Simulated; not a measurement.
# Barriers and T(E) in SiC/Cd, part 3 of 5

Is SiC/Cd a contact for electrons or for holes? The semiconductor is SiC zinc blende(111), undoped, with its far face capped by hydrogen, and the metal is Cd hcp(0001), with SiC wurtzite(0001) between them (whole bilayers). After relaxation the nearest pair at the metal is Cd–Si at 3.09 Å, at a slant. The common net has a side of 3.09 Å, which strains the semiconductor by -0.2 %, the layer between by +0.0 % and the metal by +2.0 %, against typed lattice constants near PBE's. The first steps treat the bulk crystals alone.

PBE DFT, plane waves, PAW files (the session's first sound run).

So far. Step 4 (Relaxing the interfaces): The largest force component on a free atom ends at 0.021 eV/Å. At one or more of this run's solves the program warned of density in the dipole ramp over its bound, where dipole, forces and levels can be off.

## (5) The contact's transmission, atomic planes in the barrier 8, gap between the electrodes 12.71 Å

This step: PBE DFT, plane waves, PAW files; ballistic transmission by layer matching between semi-infinite leads.

System of this step: SiC/Cd. The cell holds 35 atoms: 11 C, 11 Si, 12 Cd and 1 H. Cell: a = 3.090 Å, b = 3.090 Å, c = 74.669 Å, α = 90.0°, β = 90.0°, γ = 120.0°. Regions: left electrode, 14 atoms (7 C and 7 Si); barrier, 8 atoms (4 C and 4 Si); right electrode, 12 atoms (12 Cd). Vacuum lies along c.

The semiconductor is one lead and the metal the other. The lead's open channels mark its band edges against the Fermi level.

The input, input.yaml:

```yaml
crystal:
  lattice:
    - [3.09, 0.0, 0.0]
    - [-1.545, 2.6760184977, 0.0]
    - [0.0, 0.0, 74.6686848955]
  atoms:
    - { symbol: C, position: [0.66666667, 0.33333333, 0.1084792107] }
    - { symbol: Si, position: [0.0, 0.0, 0.1169587466] }
    - { symbol: C, position: [0.0, 0.0, 0.1423577166] }
    - { symbol: Si, position: [0.33333333, 0.66666667, 0.1508372525] }
    - { symbol: C, position: [0.33333333, 0.66666667, 0.1762362226] }
    - { symbol: Si, position: [0.66666667, 0.33333333, 0.1847157585] }
    - { symbol: C, position: [0.66666667, 0.33333333, 0.2101147286] }
    - { symbol: Si, position: [0.0, 0.0, 0.2185942645] }
    - { symbol: C, position: [0.0, 0.0, 0.2439932346] }
    - { symbol: Si, position: [0.33333333, 0.66666667, 0.2524727704] }
    - { symbol: C, position: [0.33333333, 0.66666667, 0.2778717405] }
    - { symbol: Si, position: [0.66666667, 0.33333333, 0.2863512764] }
    - { symbol: C, position: [0.66666667, 0.33333333, 0.3117446504] }
    - { symbol: Si, position: [0.0, 0.0, 0.320212234] }
    - { symbol: C, position: [0.0, 0.0, 0.3456237674] }
    - { symbol: Si, position: [0.33333333, 0.66666667, 0.3541418463] }
    - { symbol: C, position: [0.33333333, 0.66666667, 0.3796449223] }
    - { symbol: Si, position: [0.0, 0.0, 0.3881470129] }
    - { symbol: C, position: [0.0, 0.0, 0.4136596054] }
    - { symbol: Si, position: [0.33333333, 0.66666667, 0.4221566354] }
    - { symbol: C, position: [0.33333333, 0.66666667, 0.447788641] }
    - { symbol: Si, position: [0.0, 0.0, 0.4565940953] }
    - { symbol: Cd, position: [0.33333333, 0.66666667, 0.4903992283] }
    - { symbol: Cd, position: [0.66666667, 0.33333333, 0.5247846178] }
    - { symbol: Cd, position: [0.33333333, 0.66666667, 0.5590188304] }
    - { symbol: Cd, position: [0.66666667, 0.33333333, 0.597600353] }
    - { symbol: Cd, position: [0.33333333, 0.66666667, 0.6361818756] }
    - { symbol: Cd, position: [0.66666667, 0.33333333, 0.6747633982] }
    - { symbol: Cd, position: [0.33333333, 0.66666667, 0.7133449209] }
    - { symbol: Cd, position: [0.66666667, 0.33333333, 0.7519264435] }
    - { symbol: Cd, position: [0.33333333, 0.66666667, 0.7905079661] }
    - { symbol: Cd, position: [0.66666667, 0.33333333, 0.8290894887] }
    - { symbol: Cd, position: [0.33333333, 0.66666667, 0.8676710114] }
    - { symbol: Cd, position: [0.66666667, 0.33333333, 0.906252534] }
    - { symbol: H, position: [0.66666667, 0.33333333, 0.093747466] }
kpoints:
  mp_grid: { grid: [12, 12, 1] }
scf:
  occupations: { method: fermi_dirac, width: 0.1 }
  max_iter: 150
hamiltonian:
  xc: pbe
efield:
  axis: 3
  dipole_correction: true
output:
  transmission:
    kmesh: [18, 18]
    e_range: [-2.5, 2.5]
    de: 0.05
    leads: [[5, 7], [28, 30]]
  dos: { projected: true, e_range: [-6, 5], de: 0.05 }
  write_potential: true
  write_density: true
  volumetric_format: npy
  elf: true
```

Command:

```sh
$ dft run input.yaml --threads 4 --pin off --max-ram 16384MiB --backend cpu --events-out ev --progress --plain --runs-dir out
```

Numbers of over 12 decimals in the logs are rounded to 6 here.

The log of the run:

```text
[...]
Crystal: 35 atoms, lattice volume = 617.428 Å³
Basis set: ecut = 420 eV, 11985 PW (Γ)
Bands: 200, of which v1, the nominal top of the filled ones, is band 165 counted from 1 (164 counted from 0)
Symmetry: 6 space group operations
[...]
k-points: 19 of 144 (time reversal used)
[...]
SCF iter   1: F=—  HF=-108827.080502 eV  |F-HF|=—  |Δ(HF+E_count)|=         —  Δρ=2.73e-3  dr2=4.29e0  ethr=1.77e-3  p=-0.057 e·Å  D=-1.66e-2 V/Å  ΔV_dip=1.24 eV  dr2_dipole=2.93e0  V_vac-E_F(+/−)=3.48/2.30 eV  ⟨swp⟩=7.4  Hψ=15947  notcnv=0  defer=228
[...]
SCF iter  16: F=-108827.018681 eV  HF=-108827.018681 eV  |F-HF|=1.12e-8  |Δ(HF+E_count)|=   1.42e-8  Δρ=1.18e-6  dr2=2.24e-8  ethr=3.04e-11  p=-0.045 e·Å  D=-1.31e-2 V/Å  ΔV_dip=0.98 eV  dr2_dipole=3.75e-11  V_vac-E_F(+/−)=3.75/2.83 eV  ⟨swp⟩=16.5  Hψ=14251  notcnv=0
[...]
SCF 1 converged in 16 iterations: F = -108827.018681 eV  dr2 = 2.24e-8
[...]
transmission: 216 of 2146 steps passed
transmission: 430 of 2146 steps passed
[...]
transmission: 2146 of 2146 steps passed
WARN: The output density's exchange-correlation potential varies sharply where the density is thin. Do not read a vacuum level from v_tot or v_xc, or from such a field of the output density. On a cell that repeats whose density bears no net charge and no dipole along the vacuum's axis use v_es (v_loc + v_h of the components); under efield.dipole_correction with no amplitude use v_es + v_field, which holds any externa [...]
SCF converged after 16 iterations
Free energy (F): -108827.018681 eV
[...]
Internal energy: -108826.872091 eV  (E = F + TS)
E sigma→0 (E₀):  -108826.945386 eV
Entropy (-TS):   -0.146590 eV (-4.188 meV/atom)
Fermi energy:    9.535159 eV
Dipole field:    D = -0.013118 V/Å  (p = -0.044761 e·Å, saw-weighted, corrected)
Work function:   Φ+ = 3.7450 eV (in doubt: plateau slope 4.6e-1 eV/Å)   Φ− = 2.8275 eV (in doubt: plateau slope 1.3e-2 eV/Å)
[...]
--- Band table (eV; the first three rows and the last of 19) ---
  k-point 0: bands = [... 161 lower, 8.0281, 8.0570, 8.0570, 8.2191, 8.2191, 8.8944, 9.8926, 10.8730, ... 31 higher]
  k-point 1: bands = [... 161 lower, 7.8609, 7.9181, 7.9940, 8.1444, 8.1671, 9.0501, 10.0380, 11.0064, ... 31 higher]
  k-point 2: bands = [... 161 lower, 7.6664, 7.7733, 7.9250, 8.0337, 8.6333, 9.5068, 10.4586, 11.3861, ... 31 higher]
  k-point 18: bands = [... 161 lower, 9.8528, 9.9230, 9.9817, 10.0489, 10.1783, 10.2184, 10.4015, 10.4568, ... 31 higher]
--- Transmission ---
  basis      : 73 plane waves across, 58 finite elements along
  points     : 37, standing for a mesh of 18 x 18
  energies   : 101 from -2.500000 to 2.500000 eV about the Fermi level, 0.050000 eV apart; the leads are filled to 0.000000 eV, and channels, transmission and decay are at 0.000000 eV
  crystal 0  : C1Si1, at the sites [5, 7], period 2.5297 Å, over 21.50 Å; its Hamiltonian steps by up to 49.3 meV: too much for a lead, lay more layers or, if its atoms are ordered, name the step of that order
    offset         : up to 0.0000 Å between an atom of the period and one for which it stands
    channels       : 9.259259e-3 a spin
    conductance    : none, the energies end too early or step too widely for 300 K: set another output.transmission.e_range or a lower de, or, where they end at an eighth of basis.ecutwfc, a higher one
    slowest decay  : 0.0783 /Å at (0.4444, 0.0000)
  crystal 1  : Cd2, at the sites [28, 30], period 5.7617 Å, over 28.81 Å; its Hamiltonian steps by up to 13.8 meV
[...]
channels       : 7.191358e-1 a spin
[...]
slowest decay  : 0.0431 /Å at (0.2778, 0.0556)
  junction   : crystal 0 to crystal 1, 19.48 to 51.82 Å
    transmission   : 7.176475e-4 a spin
[...]
```

Run time: 3.4 min. Hardware: 4 threads of Arm Neoverse V2, shared host; peak memory 4 GiB; 13 min of CPU time.

This step gave:

| Quantity | Value |
| --- | --- |
| free energy | -108827.0187 eV |
| Fermi energy | 9.535 eV |
| level to which the leads are filled | 0 eV from the Fermi level |
| transmission at the Fermi level (a spin, zone mean) | 7.18e-4 |
| channels of the lower lead | 0.009259 |
| channels of the upper lead | 0.7191 |
| potential step in the lower lead | 49.3 meV |
| potential step in the upper lead | 13.8 meV |

One spin. The transmission, zone mean by energy, zero at the Fermi level:

energy (eV), transmission, zone mean and a bar:
```
   -2.400      0.104 ###########
   -2.200      0.065 #######
   -2.000      0.047 #####
   -1.800      0.055 ######
   -1.600      0.029 ###
   -1.400      0.000 
   -1.200      0.000 
   -1.000      0.000 
   -0.800      0.000 
   -0.600      0.000 
   -0.400      0.000 
   -0.200      0.000 
    0.000      0.001 
    0.200      0.006 #
    0.400      0.009 #
    0.600      0.028 ###
    0.800      0.022 ##
    1.000      0.020 ##
    1.200      0.027 ###
    1.400      0.035 ####
    1.600      0.076 ########
    1.800      0.118 #############
    2.000      0.183 ####################
    2.200      0.221 ########################
    2.400      0.273 ##############################
```

One spin. Open channels, zone mean against energy, zero at the Fermi level:

```
energy (eV)  lower lead  upper lead
      -2.50        1.13       0.725
      -2.35       0.935       0.725
      -2.25        0.75       0.744
      -2.10       0.620       0.790
      -1.95       0.472       0.753
      -1.80       0.324       0.781
      -1.70       0.287       0.818
      -1.55       0.157       0.799
      -1.40           0       0.762
      -1.30           0       0.744
      -1.15           0       0.836
      -1.00           0       0.744
      -0.90           0       0.707
      -0.75           0       0.744
      -0.60           0       0.762
      -0.45           0       0.651
      -0.35           0       0.614
      -0.20           0       0.651
      -0.05           0       0.719
       0.00     0.00926       0.719
       0.05     0.00926       0.793
       0.20      0.0648       0.904
       0.35      0.0648       0.941
       0.45       0.120       0.910
       0.60       0.139       0.892
       0.75       0.176        1.00
       0.90       0.213        1.11
       1.00       0.213        1.05
       1.15       0.306        1.11
       1.30       0.343        1.13
       1.40       0.343        1.17
       1.55       0.361        1.21
       1.70       0.472        1.24
       1.80       0.528        1.27
       1.95       0.602        1.27
       2.10       0.602        1.18
       2.25       0.639        1.29
       2.35       0.676        1.33
       2.50       0.843        1.38
```

Transmission over k1 and k2. At 0.0000 eV from the Fermi level.

Ten even steps from '0' (0.0000) to '9' (0.0775):
```
000000000000000000
000000000000000000
000000000000000000
000000000000000000
000000000000000000
000000000000000000
000000000000000000
000000000000000000
900000000000000000
000000000000000000
000000000000000000
000000000000000000
000000000000000000
000000000000000000
000000000000000000
000000000000000000
000000000000000000
900000000900000000
```
Columns: k1 (b1) from -0.5 to 0.444; rows upwards: k2 (b2) from -0.5 to 0.444.

Projected DOS an atom over height of the atomic layer and energy from the Fermi level. Layers: H C Si C Si C Si C Si C Si C Si C Si C Si C Si C Si C Si Cd Cd Cd Cd Cd Cd Cd Cd Cd Cd Cd Cd; projections on atoms miss part of the total, and the computed bands can run out at the top of the range; a column is the mean of 3 neighbouring layers, the last of those left over.

Values in states/eV, 22 rows by 12 columns, each cell a mean:
```
0.256 0.250 0.289 0.233 0.292 0.252 0.309 0.188 0.028 0.028 0.024 0.022
0.261 0.280 0.357 0.303 0.355 0.274 0.302 0.204 0.029 0.036 0.042 0.026
0.258 0.288 0.334 0.263 0.300 0.281 0.380 0.245 0.038 0.035 0.032 0.035
0.201 0.234 0.314 0.288 0.330 0.268 0.280 0.220 0.043 0.041 0.038 0.053
0.174 0.157 0.168 0.150 0.201 0.224 0.269 0.210 0.065 0.054 0.053 0.059
0.101 0.120 0.141 0.118 0.150 0.191 0.260 0.200 0.081 0.087 0.089 0.089
0.040 0.097 0.103 0.101 0.121 0.124 0.137 0.172 0.117 0.105 0.111 0.106
0.021 0.065 0.073 0.062 0.085 0.065 0.057 0.159 0.150 0.141 0.133 0.144
0.009 0.036 0.056 0.051 0.064 0.029 0.023 0.156 0.171 0.161 0.166 0.170
0.001 0.006 0.015 0.017 0.017 0.009 0.025 0.226 0.170 0.182 0.175 0.159
0.000 0.000 0.000 0.000 0.000 0.003 0.022 0.186 0.116 0.093 0.094 0.091
0.000 0.000 0.000 0.000 0.000 0.003 0.019 0.142 0.121 0.135 0.142 0.150
0.040 0.036 0.014 0.018 0.007 0.010 0.024 0.142 0.155 0.180 0.169 0.199
0.160 0.232 0.169 0.256 0.108 0.145 0.103 0.194 0.191 0.226 0.224 0.224
0.232 0.427 0.291 0.420 0.259 0.341 0.202 0.315 0.261 0.228 0.233 0.245
0.299 0.582 0.392 0.553 0.374 0.521 0.339 0.364 0.214 0.269 0.264 0.283
0.331 0.640 0.419 0.602 0.447 0.639 0.439 0.398 0.223 0.263 0.284 0.267
0.339 0.620 0.471 0.613 0.471 0.707 0.549 0.440 0.255 0.214 0.208 0.247
0.313 0.616 0.510 0.590 0.448 0.569 0.494 0.407 0.192 0.220 0.210 0.259
0.331 0.560 0.411 0.533 0.434 0.474 0.365 0.356 0.194 0.267 0.266 0.238
0.315 0.431 0.361 0.459 0.408 0.477 0.366 0.371 0.241 0.182 0.185 0.199
0.345 0.314 0.318 0.357 0.324 0.356 0.293 0.299 0.164 0.195 0.200 0.177
```
Columns: height of the atomic layer (Å) from 7.94 to 66.2 (not evenly spaced); rows upwards: energy from the Fermi level (eV) from -6 to 5.

ELF in the ca plane at fractional y = 0.333, with atoms of C and Si and Cd and H within 0.2 Å of it. It is the smooth field of the valence electrons, not physical close to the nuclei.

Values, 5 rows by 16 columns, each cell a mean:
```
0.17 0.36 0.14 0.30 0.27 0.15 0.34 0.22 0.20 0.19 0.22 0.37 0.34 0.22 0.21 0.21
0.03 0.07 0.03 0.05 0.06 0.03 0.07 0.07 0.17 0.24 0.24 0.59 0.53 0.24 0.29 0.24
0.18 0.35 0.13 0.28 0.26 0.16 0.34 0.21 0.20 0.20 0.22 0.38 0.35 0.22 0.22 0.21
0.52 0.81 0.37 0.74 0.60 0.47 0.81 0.49 0.22 0.25 0.21 0.21 0.21 0.20 0.25 0.19
0.53 0.82 0.38 0.75 0.61 0.48 0.83 0.50 0.22 0.24 0.21 0.20 0.20 0.20 0.25 0.19
```
Columns run along c (16.0 Å, from fractional 0.37 to 0.58 of the cell), rows up along a (3.1 Å). Atoms in or near the plane, at fractional coordinates: Cd at (0.52, 0.67).

Electrostatic potential energy in the ca plane at fractional y = 0.333, with atoms of C and Si and Cd and H within 0.2 Å of it. With pseudopotentials it is smooth inside the atoms' cores, unlike the true potential.

Ten even steps from '0' (-44 eV) to '9' (13 eV), each cell a mean:
```
99999999999999999999987889999998999975568987
99999999999999999986741379999999999840026731
99999999999999999961410169999999999730005610
99999999999999999987751489999999999851027841
99999999999999999999988889999988999986578988
99999999999999999999998878999887899998899998
99999999999999999999998777899877899999999998
99999999999999999999998888999888899998889998
```
Columns run along c (16.0 Å, from fractional 0.00 to 0.21 of the cell; values clipped at the 3rd and 97th percentile), rows up along a (3.1 Å). Atoms in or near the plane, at fractional coordinates: C at (0.11, 0.67), Si at (0.18, 0.67), C at (0.21, 0.67), H at (0.09, 0.67).

Valence density in the ca plane at fractional y = 0.333, with atoms of C and Si and Cd and H within 0.2 Å of it. It is the smooth field of the valence electrons, not physical close to the nuclei.

Ten even steps from '0' (0.0 e/Å³) to '9' (1.8 e/Å³), each cell a mean:
```
00000000000000000012344210011110001222112354
00000000000000000145797310000000001111135797
00000000000000000399998410000000001100246998
00000000000000000135687310000000001211134786
00000000000000000001244210011110011222112344
00000000000000000000122111123321112221100122
00000000000000000000011111124431112221000011
00000000000000000000122111123321111221101122
```
Columns run along c (16.0 Å, from fractional 0.01 to 0.22 of the cell), rows up along a (3.1 Å). Atoms in or near the plane, at fractional coordinates: C at (0.11, 0.67), Si at (0.18, 0.67), C at (0.21, 0.67), H at (0.09, 0.67).

The semiconductor's channels close between -1.45 and +0.00 eV. In the worse lead the potential repeats within 49 meV, which the program flags as too much for a lead, so a field runs through the lead, as a polar stacking gives, or the lead is short. At one or more of this run's solves the program warned of density in the dipole ramp over its bound, where dipole, forces and levels can be off.

[end of part 3 of 5]

[Logs are printed without paths, hosts, clocks, repeated set-up lines and the standing remarks that a program may print on its own settings, such as how far it seeks lower states.]

[Hosts, paths, dates, database ids (printed as entryN), source tags and the programs' standing remarks are cut or masked in the printed files.]
